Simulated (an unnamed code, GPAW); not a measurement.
# CN/Sc(0001): converging a work function

Wanted: a convergence study on the slab CN/Sc(0001).

Main program and level: GPAW 26.7.0 and the unnamed code; unnamed-code plane waves; slab in vacuum with a dipole correction, relaxation, in the first sound run; inputs show where later runs differ.

## Step 1: The structure

The cell holds 6 atoms: 4 Sc, 1 C and 1 N. Cell: a = 3.310 Å, b = 3.310 Å, c = 24.643 Å, α = 90.0°, β = 90.0°, γ = 60.0°. Vacuum lies along c.

## Step 2: Relaxation

The atoms are relaxed first, since the surface dipole, and with it the work function, follows the positions of the outer layers. The lowest 2 atoms are held at bulk positions and keep their forces.

File input.yaml:

```yaml
crystal:
  lattice:
    - [3.31, 0.0, 0.0]
    - [1.655, 2.8665440865, 0.0]
    - [0.0, 0.0, 24.6432634744]
  atoms:
    - { symbol: Sc, position: [0.6666666667, 0.6666666667, 0.2840532873] }
    - { symbol: Sc, position: [0.0, 0.0, 0.3911036381] }
    - { symbol: Sc, position: [0.6666666667, 0.6666666667, 0.4981539889] }
    - { symbol: Sc, position: [0.0, 0.0, 0.6052043397] }
    - { symbol: C, position: [0.6666666667, 0.6666666667, 0.6680634443] }
    - { symbol: "N", position: [0.6666666667, 0.6666666667, 0.7159467127] }
kpoints:
  mp_grid: { grid: [11, 11, 1] }
hamiltonian:
  xc: pbe
scf:
  occupations: { method: fermi_dirac, width: 0.1 }
efield:
  axis: 3
  dipole_correction: true
  ramp_width: 0.05
relax:
  f_tol: 0.02
  max_steps: 60
  constraints: [{ sites: [0, 1] }]
output:
  write_potential: true
  write_density: true
  volumetric_format: npy
```

Launch:

```bash
dft run input.yaml --threads 2 --pin off --max-ram 4096MiB --backend cpu --events-out ev --progress --plain --runs-dir out
```

Numbers of over 12 decimals in the logs are rounded to 6 here.

The log of the run:

```text
Engine: dft, aarch64-unknown-linux-gnu
Pseudopotentials: kind: paw
Pseudopotential: Sc, paw, valence charge 11, recommended cutoff 420 eV (normal), Sc.paw
Pseudopotential: C, paw, valence charge 4, recommended cutoff 420 eV (normal), C.paw
Pseudopotential: N, paw, valence charge 5, recommended cutoff 420 eV (normal), N.paw
Functional definition: PBE
  parameter kappa = 0.804
  parameter beta = 0.066725
  exchange = pbe_x(kappa = kappa, mu = beta*pi^2/3)
  correlation = pbe_c(beta = beta)
Crystal: 6 atoms, lattice volume = 233.822 Å³
Basis set: ecut = 420 eV, 4667 PW (Γ), exchange–correlation on 48×48×360 points (8 copies of the dense FFT grid, shifted against one another)
Bands: 33, of which v1, the nominal top of the filled ones, is band 27 counted from 1 (26 counted from 0)
Symmetry: 6 space group operations
Space group: P3m1 (ITA 156), of the structure as read, at distance tolerance 6.2e-5 Å
k-points: 16 of 121 (time reversal used)
Non-local potential: Sc, projectors of the file, l = 0: 3, l = 1: 2, l = 2: 3, l = 3: 1
Non-local potential: C, projectors of the file, l = 0: 2, l = 1: 2, l = 2: 1
Non-local potential: N, projectors of the file, l = 0: 2, l = 1: 2, l = 2: 1
PAW form: soft (Blöchl's): semilocal exchange-correlation on the pseudo side does not see the compensation charge
PAW one-centre angular grid: Sc, 590 points (default); XC on 64 Gauss nodes
PAW one-centre angular grid: C, 110 points (default); XC on 64 Gauss nodes
PAW one-centre angular grid: N, 110 points (default); XC on 64 Gauss nodes
Initial density: superposition of atomic densities (neutral atoms: chi_scale 0, normalization atom), corrected by the library's trained network
Initial wavefunctions: pseudopotential atomic-orbital guess
Functional: x = pbe(κ = 0.804, μ = 0.219515), c = pbe(β = 0.066725)
SCF iter   1: F=—  HF=-9177.014804 eV  |F-HF|=—  |Δ(HF+E_count)|=         —  Δρ=1.90e-2  dr2=2.83e1  ethr=1.77e-3  p=-0.140 e·Å  D=-1.08e-1 V/Å  ΔV_dip=2.67 eV  dr2_dipole=1.71e1  V_vac-E_F(+/−)=6.45/3.78 eV  ⟨swp⟩=8.3  Hψ=2553  notcnv=0
efield: sawtooth ramp at fractional position 0.9750 (placed from the atoms, in the widest stretch of the axis that holds none; the zero of the levels goes with the place), width 0.0500; the density the first Hamiltonian is built on has a dipole p = -0.140 e·Å; the dipole correction subtracts the counter field D = -1.08e-1 V/Å, which shifts the + side's vacuum level by +2.67 eV against the − side's; the planar-averaged density in the ramp window peaks in size at 9.2e-5 e/Å³
preconditioner: auto → LDOS  [metal: Δε(μ)=0.016 eV  Ē_g=3.623 eV  σ=0.100 eV  W_gap=0.04  n_scr=16 (ndim 8)  ℏωp=10.6 eV  f_vac=0.434  D(μ)=8.32/eV (n_scr^D=84)  β→1.0]
SCF iter   2: F=—  HF=-9176.728565 eV  |F-HF|=—  |Δ(HF+E_count)|=   2.86e-1  Δρ=4.60e-3  dr2=1.70e-1  ethr=1.77e-3  p=-0.232 e·Å  D=-1.80e-1 V/Å  ΔV_dip=4.43 eV  dr2_dipole=9.79e-2  V_vac-E_F(+/−)=7.91/3.48 eV  ⟨swp⟩=2.1  Hψ=863  notcnv=0
SCF iter   3: F=—  HF=-9176.735882 eV  |F-HF|=—  |Δ(HF+E_count)|=   7.32e-3  Δρ=5.27e-3  dr2=1.03e-1  ethr=3.21e-4  p=-0.216 e·Å  D=-1.67e-1 V/Å  ΔV_dip=4.12 eV  dr2_dipole=6.19e-3  V_vac-E_F(+/−)=7.71/3.59 eV  ⟨swp⟩=2.2  Hψ=771  notcnv=0
SCF iter   4: F=—  HF=-9176.720222 eV  |F-HF|=—  |Δ(HF+E_count)|=   1.57e-2  Δρ=1.26e-3  dr2=9.78e-3  ethr=1.94e-4  p=-0.223 e·Å  D=-1.73e-1 V/Å  ΔV_dip=4.26 eV  dr2_dipole=8.47e-4  V_vac-E_F(+/−)=7.85/3.59 eV  ⟨swp⟩=2.0  Hψ=750  notcnv=0
SCF iter   5: F=—  HF=-9176.719628 eV  |F-HF|=—  |Δ(HF+E_count)|=   5.93e-4  Δρ=2.62e-4  dr2=3.89e-4  ethr=1.85e-5  p=-0.223 e·Å  D=-1.72e-1 V/Å  ΔV_dip=4.24 eV  dr2_dipole=8.13e-8  V_vac-E_F(+/−)=7.85/3.60 eV  ⟨swp⟩=2.0  Hψ=605  notcnv=0
SCF iter   6: F=—  HF=-9176.719668 eV  |F-HF|=—  |Δ(HF+E_count)|=   3.95e-5  Δρ=8.75e-5  dr2=5.33e-5  ethr=7.35e-7  p=-0.222 e·Å  D=-1.72e-1 V/Å  ΔV_dip=4.23 eV  dr2_dipole=2.54e-5  V_vac-E_F(+/−)=7.85/3.62 eV  ⟨swp⟩=2.3  Hψ=766  notcnv=0
SCF iter   7: F=-9176.719683 eV  HF=-9176.719682 eV  |F-HF|=8.00e-7  |Δ(HF+E_count)|=   1.45e-5  Δρ=2.86e-5  dr2=4.85e-6  ethr=1.89e-8  p=-0.221 e·Å  D=-1.71e-1 V/Å  ΔV_dip=4.22 eV  dr2_dipole=4.18e-7  V_vac-E_F(+/−)=7.85/3.63 eV  ⟨swp⟩=12.6  Hψ=5208  notcnv=0
WARN: efield: at this solve's end the planar-averaged density reaches 1.26e-5 e/Å³ inside the ramp window [0.9344, 0.0656] (bound 1e-5 e/Å³); the window's nearer edge stands 5.38 Å from this solve's nearest atom along the axis. Its work functions, free energy, forces, stress, dipole, levels and responses can be off, and this figure does not tell by how much. A short vacuum, a low `basis.ecutwfc` or `basis.ecutrho_ratio` and negative occupations (`scf.occupations.method`) can put density there. See the manual's quickstart, § The vacuum guard
SCF 1 converged in 7 iterations: F = -9176.719683 eV  dr2 = 4.85e-6
  greatest PAW one-centre occupation: 0.998 electrons in one spin orbital (limit 2), on the Sc atom at site 2 (counted from 0), in its partial waves of l = 0
relax step   1: F+E_penalty+E_count = -9176.71968300 eV  Δ(F+E_penalty+E_count) = +0.000e0 eV  max|allowed force component| = 7.752e-1 eV/Å  Δτ_max = 0.0000 Å  (7 SCF iters, dr2 threshold 1.00e-5 eV, accepted)
Initial density: handed on by an earlier stage of this run
Initial wavefunctions: those handed on with the density
SCF iter   1: F=—  HF=-9177.020531 eV  |F-HF|=—  |Δ(HF+E_count)|=         —  Δρ=3.11e-2  dr2=1.86e0  ethr=3.10e-3  p=-0.221 e·Å  D=-1.71e-1 V/Å  ΔV_dip=4.22 eV  dr2_dipole=1.75e-1  V_vac-E_F(+/−)=7.86/3.64 eV  ⟨swp⟩=4.1  Hψ=1449  notcnv=0
efield: sawtooth ramp at fractional position 0.9750 (handed on by an earlier solve), width 0.0500; the density the first Hamiltonian is built on has a dipole p = -0.221 e·Å; the dipole correction subtracts the counter field D = -1.71e-1 V/Å, which shifts the + side's vacuum level by +4.22 eV against the − side's; the planar-averaged density in the ramp window peaks in size at 1.2e-5 e/Å³
preconditioner: auto → LDOS  [metal: Δε(μ)=0.046 eV  Ē_g=3.543 eV  σ=0.100 eV  W_gap=0.11  n_scr=16 (ndim 8)  ℏωp=10.6 eV  f_vac=0.443  D(μ)=8.71/eV (n_scr^D=86)  β→1.0]
SCF iter   2: F=—  HF=-9177.204632 eV  |F-HF|=—  |Δ(HF+E_count)|=   1.84e-1  Δρ=2.66e-2  dr2=2.78e0  ethr=3.10e-3  p=-0.180 e·Å  D=-1.39e-1 V/Å  ΔV_dip=3.43 eV  dr2_dipole=2.03e-2  V_vac-E_F(+/−)=7.06/3.63 eV  ⟨swp⟩=2.9  Hψ=925  notcnv=0
SCF iter   3: F=—  HF=-9176.781631 eV  |F-HF|=—  |Δ(HF+E_count)|=   4.23e-1  Δρ=2.75e-3  dr2=2.01e-2  ethr=3.10e-3  p=-0.200 e·Å  D=-1.55e-1 V/Å  ΔV_dip=3.82 eV  dr2_dipole=7.09e-3  V_vac-E_F(+/−)=7.46/3.64 eV  ⟨swp⟩=2.0  Hψ=892  notcnv=0
[...]
SCF iter   6: F=-9176.782843 eV  HF=-9176.782846 eV  |F-HF|=2.51e-6  |Δ(HF+E_count)|=   7.73e-7  Δρ=2.24e-5  dr2=2.95e-6  ethr=2.69e-8  p=-0.198 e·Å  D=-1.53e-1 V/Å  ΔV_dip=3.77 eV  dr2_dipole=1.79e-7  V_vac-E_F(+/−)=7.42/3.65 eV  ⟨swp⟩=12.2  Hψ=5202  notcnv=0
WARN: efield: at this solve's end the planar-averaged density reaches 1.20e-5 e/Å³ inside the ramp window [0.9344, 0.0656] (bound 1e-5 e/Å³); the window's nearer edge stands 5.38 Å from this solve's nearest atom along the axis. Its work functions, free energy, forces, stress, dipole, levels and responses can be off, and this figure does not tell by how much. A short vacuum, a low `basis.ecutwfc` or `basis.ecutrho_ratio` and negative occupations (`scf.occupations.method`) can put density there. See the manual's quickstart, § The vacuum guard
SCF 3 converged in 6 iterations: F = -9176.782843 eV  dr2 = 2.95e-6
relax step   3: F+E_penalty+E_count = -9176.78284340 eV  Δ(F+E_penalty+E_count) = -3.596e-3 eV  max|allowed force component| = 6.983e-2 eV/Å  Δτ_max = 0.0328 Å  (6 SCF iters, dr2 threshold 1.43e-5 eV, accepted)
SCF iter   1: F=—  HF=-9176.783344 eV  |F-HF|=—  |Δ(HF+E_count)|=         —  Δρ=5.38e-4  dr2=1.28e-2  ethr=5.45e-5  p=-0.198 e·Å  D=-1.53e-1 V/Å  ΔV_dip=3.77 eV  dr2_dipole=4.88e-3  V_vac-E_F(+/−)=7.42/3.65 eV  ⟨swp⟩=2.0  Hψ=832  notcnv=0
efield: sawtooth ramp at fractional position 0.9750 (handed on by an earlier solve), width 0.0500; the density the first Hamiltonian is built on has a dipole p = -0.198 e·Å; the dipole correction subtracts the counter field D = -1.53e-1 V/Å, which shifts the + side's vacuum level by +3.77 eV against the − side's; the planar-averaged density in the ramp window peaks in size at 1.2e-5 e/Å³
preconditioner: auto → LDOS  [metal: Δε(μ)=0.021 eV  Ē_g=3.569 eV  σ=0.100 eV  W_gap=0.05  n_scr=16 (ndim 8)  ℏωp=10.6 eV  f_vac=0.440  D(μ)=8.86/eV (n_scr^D=86)  β→1.0]
SCF iter   2: F=—  HF=-9176.783098 eV  |F-HF|=—  |Δ(HF+E_count)|=   2.46e-4  Δρ=1.51e-4  dr2=7.69e-5  ethr=2.41e-5  p=-0.199 e·Å  D=-1.54e-1 V/Å  ΔV_dip=3.79 eV  dr2_dipole=3.53e-6  V_vac-E_F(+/−)=7.44/3.64 eV  ⟨swp⟩=1.0  Hψ=656  notcnv=0
SCF iter   3: F=—  HF=-9176.782991 eV  |F-HF|=—  |Δ(HF+E_count)|=   1.07e-4  Δρ=8.36e-5  dr2=4.54e-5  ethr=1.45e-7  p=-0.198 e·Å  D=-1.53e-1 V/Å  ΔV_dip=3.78 eV  dr2_dipole=3.71e-7  V_vac-E_F(+/−)=7.42/3.65 eV  ⟨swp⟩=2.8  Hψ=911  notcnv=0
SCF iter   4: F=—  HF=-9176.782986 eV  |F-HF|=—  |Δ(HF+E_count)|=   5.34e-6  Δρ=4.48e-5  dr2=1.21e-5  ethr=8.57e-8  p=-0.198 e·Å  D=-1.54e-1 V/Å  ΔV_dip=3.78 eV  dr2_dipole=1.81e-7  V_vac-E_F(+/−)=7.43/3.65 eV  ⟨swp⟩=2.5  Hψ=809  notcnv=0
SCF iter   5: F=—  HF=-9176.782985 eV  |F-HF|=—  |Δ(HF+E_count)|=   4.96e-7  Δρ=1.47e-5  dr2=1.27e-6  ethr=2.28e-8  p=-0.198 e·Å  D=-1.54e-1 V/Å  ΔV_dip=3.78 eV  dr2_dipole=8.79e-9  V_vac-E_F(+/−)=7.43/3.65 eV  ⟨swp⟩=2.0  Hψ=632  notcnv=0
SCF iter   6: F=—  HF=-9176.782986 eV  |F-HF|=—  |Δ(HF+E_count)|=   1.82e-7  Δρ=4.69e-6  dr2=1.50e-7  ethr=2.41e-9  p=-0.198 e·Å  D=-1.54e-1 V/Å  ΔV_dip=3.78 eV  dr2_dipole=4.82e-9  V_vac-E_F(+/−)=7.43/3.65 eV  ⟨swp⟩=2.0  Hψ=688  notcnv=0
SCF iter   7: F=-9176.782986 eV  HF=-9176.782986 eV  |F-HF|=7.82e-9  |Δ(HF+E_count)|=   6.27e-8  Δρ=1.72e-6  dr2=1.64e-8  ethr=1.89e-10  p=-0.198 e·Å  D=-1.54e-1 V/Å  ΔV_dip=3.78 eV  dr2_dipole=1.59e-9  V_vac-E_F(+/−)=7.43/3.65 eV  ⟨swp⟩=9.5  Hψ=3531  notcnv=0
WARN: efield: at this solve's end the planar-averaged density reaches 1.20e-5 e/Å³ inside the ramp window [0.9344, 0.0656] (bound 1e-5 e/Å³); the window's nearer edge stands 5.38 Å from this solve's nearest atom along the axis. Its work functions, free energy, forces, stress, dipole, levels and responses can be off, and this figure does not tell by how much. A short vacuum, a low `basis.ecutwfc` or `basis.ecutrho_ratio` and negative occupations (`scf.occupations.method`) can put density there. See the manual's quickstart, § The vacuum guard
SCF 4 converged in 7 iterations: F = -9176.782986 eV  dr2 = 1.64e-8
relax step   4: F+E_penalty+E_count = -9176.78298566 eV  Δ(F+E_penalty+E_count) = -1.423e-4 eV  max|allowed force component| = 5.256e-3 eV/Å  Δτ_max = 0.0054 Å  (7 SCF iters, accepted)
NSCF: frozen V_eff on 16 k-points
the band table was solved once a step of the walk had ended and its energy, with any forces and stress, was formed, with the checks that follow a solve (2449 applications of the Hamiltonian). They found nothing against the state; the energy, forces and stress were not computed again (output.eigenvalues in the input reference)
WARN: The input density's exchange-correlation potential varies sharply where the density is thin. Do not read a vacuum level from v_tot or v_xc, or from such a field of the output density. On a cell that repeats whose density bears no net charge and no dipole along the vacuum's axis use v_es (v_loc + v_h of the components); under efield.dipole_correction with no amplitude use v_es + v_field, which holds any external [...]
SCF converged after 7 iterations
Free energy (F): -9176.782986 eV
Harris-Foulkes:  -9176.782986 eV  (|F-HF|=7.82e-9)
Internal energy: -9176.501516 eV  (E = F + TS)
E sigma→0 (E₀):  -9176.642251 eV
Entropy (-TS):   -0.281469 eV (-46.912 meV/atom)
Fermi energy:    1.585770 eV
Dipole field:    D = -0.153489 V/Å  (p = -0.198336 e·Å, saw-weighted, corrected)
Work function:   Φ+ = 7.4291 eV   Φ− = 3.6465 eV
Levels:          The Fermi level and band energies are counted from a zero that moves with the ramp; work functions are not
Vacuum region:   at the solve's end the planar-averaged density reaches 1.20e-5 e/Å³ inside the ramp window [0.9344, 0.0656] (bound 1e-5 e/Å³)
--- Per-component energies (eV) ---
  E_band       = -1077.025372
  E_kinetic    = 1253.320414
  E_local      = -31544.856657  (includes V_loc(G=0)·N_el)
  E_nonlocal   = 408.357689
  E_hartree    = 14971.841954
  E_xc         = -520.598680
  E_vxc        = -645.678929  (∫ρ·V_xc dr)
  E_paw        = -4047.711113  (= ΣΔE_a)
  E_vpaw       = -489.010118  (= ΣTr[D̂ρ^β])
  E_aug_tail   = 0.000134  (compensation charges beyond the density's cutoff)
  E_efield     = 0.015221  (sawtooth field / dipole correction)
  E_vefield    = -2.850809  (∫n·V_field dr)
  E_ewald      = 10303.129522
  E_smearing   = -0.281469  (= −TS)
  E_closure    = 0.000000  (closes the sum)
  Σ components = -9176.782986   (vs F -9176.782986, Δ=0.00e0)
--- Forces (eV/Å), atoms counted from 1 ---
  atom   1  Sc     0.00000000     0.00000000     0.24705505
  atom   2  Sc    -0.00000000    -0.00000000    -0.24644063
  atom   3  Sc     0.00000000     0.00000000    -0.00374598
  atom   4  Sc    -0.00000000    -0.00000000     0.00525633
  atom   5  C     -0.00000000    -0.00000000     0.00214274
  atom   6  N      0.00000000     0.00000000    -0.00425015
  max |Σ_I F_I| component: 1.74e-5 eV/Å
--- Band table (eV; the first three rows and the last of 16) ---
  k-point 0: bands = [... 23 lower, -0.7961, 1.0177, 1.6803, 2.1926, 2.5873, 2.7242, 2.7242, 2.9632, ... 2 higher]
  k-point 1: bands = [... 23 lower, -0.6593, 0.9854, 1.6938, 2.1294, 2.5358, 2.6755, 2.7905, 2.8259, ... 2 higher]
  k-point 2: bands = [... 23 lower, -0.2972, 0.9606, 1.6439, 2.0047, 2.2847, 2.4210, 2.6383, 2.8156, ... 2 higher]
  k-point 15: bands = [... 23 lower, 1.0151, 1.1117, 1.2506, 1.5186, 1.6853, 2.0364, 2.0709, 2.1313, ... 2 higher]
--- Relaxed structure (4 steps of the walk, 4 accepted, 0 SCFs on fresh bases) ---
  F+E_penalty+E_count = -9176.78298566 eV   max|allowed force component| = 5.256e-3 eV/Å
  atoms:
    - { symbol: Sc, position: [0.666667, 0.666667, 0.284053] }
    - { symbol: Sc, position: [-2.4671622769088904e-17, -2.4671622769088907e-17, 0.3911036381] }
    - { symbol: Sc, position: [0.666667, 0.666667, 0.496337] }
    - { symbol: Sc, position: [-2.4667987947743115e-17, -2.4671622769088907e-17, 0.605207] }
    - { symbol: C, position: [0.666667, 0.666667, 0.661654] }
    - { symbol: N, position: [0.666667, 0.666667, 0.709586] }
```

It took 44 s on 2 threads of Arm Neoverse N1, shared host; peak memory 0.48 GiB.

This run has no spin polarisation although its electron count is odd.

Step by step:

| step | energy less that of the first step (eV) | largest force component (eV/Å) |
| --- | --- | --- |
| 1 | 0.0000 | 0.7752 |
| 2 | -0.0596 | 0.4777 |
| 3 | -0.0632 | 0.0698 |
| 4 | -0.0633 | 0.0053 |

Forces are held to the 6 operations that the run works with; a distortion that breaks them can't arise in this run.

The atoms that moved most (Å):

| atom | dx | dy | dz | length |
| --- | --- | --- | --- | --- |
| C5 | 0.000 | 0.000 | -0.158 | 0.158 |
| N6 | 0.000 | 0.000 | -0.157 | 0.157 |
| Sc3 | 0.000 | 0.000 | -0.045 | 0.045 |

Final coordinates:

```xyz
6
Lattice="3.3100 0.0000 0.0000 1.6550 2.8665 0.0000 0.0000 0.0000 24.6433" Properties=species:S:1:pos:R:3
Sc    3.3100    1.9110    7.0000
Sc    0.0000    0.0000    9.6381
Sc    3.3100    1.9110   12.2314
Sc    0.0000    0.0000   14.9143
C     3.3100    1.9110   16.3053
N     3.3100    1.9110   17.4865
```

This step gave:

```
free energy             : -9176.7830 eV
smearing term TS        : 0.2815 eV
symmetry operations     : 6
upper work function     : 7.429 eV
lower work function     : 3.647 eV
dipole along the normal : -0.1983 e·Å
dipole field            : -0.1535 V/Å
vacuum level above      : 9.015 eV
vacuum level below      : 5.232 eV
```

The electrostatic potential energy of an electron (with the applied field's), less the Fermi level, planar mean oscillates, so the rows of the table below give means over windows of 1 Å about each position, cut where the curve ends. Its maxima inside the range that stand out by 2 % of the span (Å: eV): 8.4: 0.913, 11.0: 0.646, 13.6: 1.09, 15.7: -4.77, 17.0: -0.0382, 24.0: 7.43. Its minima: 7.0: -13.4, 9.6: -12.8, 12.2: -12.9, 14.9: -13.4, 16.3: -6.72, 17.4: -3.40.

Table of electrostatic potential energy of an electron (with the applied field's), less the Fermi level, planar mean by z; means over each step:

z (Å), electrostatic potential energy of an electron (with the applied field's), less the Fermi level, planar mean (eV) and a bar from the least value:
```
        0        4.8 ##########################
        1        3.7 ########################
        2        3.6 ########################
        3        3.6 ########################
        4        3.5 ########################
        5        2.8 ######################
        6       -1.9 ###############
        7      -11.1 
        8       -1.4 ################
        9       -5.2 ##########
       10       -8.6 ####
       11       -0.5 #################
       12       -9.8 ##
       13       -3.6 ############
       14       -2.1 ###############
       15      -11.0 
       16       -5.8 #########
       17       -1.9 ###############
       18        2.5 ######################
       19        7.3 ##############################
       20        7.4 ##############################
       21        7.4 ##############################
       22        7.4 ##############################
       23        7.4 ##############################
       24        7.1 #############################
```

The valence density, planar mean oscillates, so the rows of the table below give means over windows of 2.6 Å about each position, cut where the curve ends. Its maxima inside the range that stand out by 2 % of the span (Å: e/Å³): 7.0: 1.01, 9.6: 1.01, 12.2: 1.01, 14.9: 1.01, 17.3: 0.464. Its minima: 8.4: 0.117, 11.0: 0.119, 13.6: 0.115, 15.7: 0.342.

Valence density, planar mean against z; means over each step:

| z (Å) | valence density, planar mean (e/Å³) |
| --- | --- |
| 1.30 | 2.3e-5 |
| 3.90 | 0.00446 |
| 6.50 | 0.414 |
| 9.10 | 0.444 |
| 11.70 | 0.445 |
| 14.30 | 0.451 |
| 16.90 | 0.376 |
| 19.50 | 0.0144 |
| 22.10 | 0 |

The relaxation lowered the energy of the cell by 0.0633 eV.

(Part 1 of 3 ends here.)

[Logs are printed without paths, hosts, clocks, repeated set-up lines and the standing remarks that a program may print on its own settings, such as how far it seeks lower states.]

[Hosts, paths, dates, database ids (printed as entryN), source tags and the programs' standing remarks are cut or masked in the printed files.]
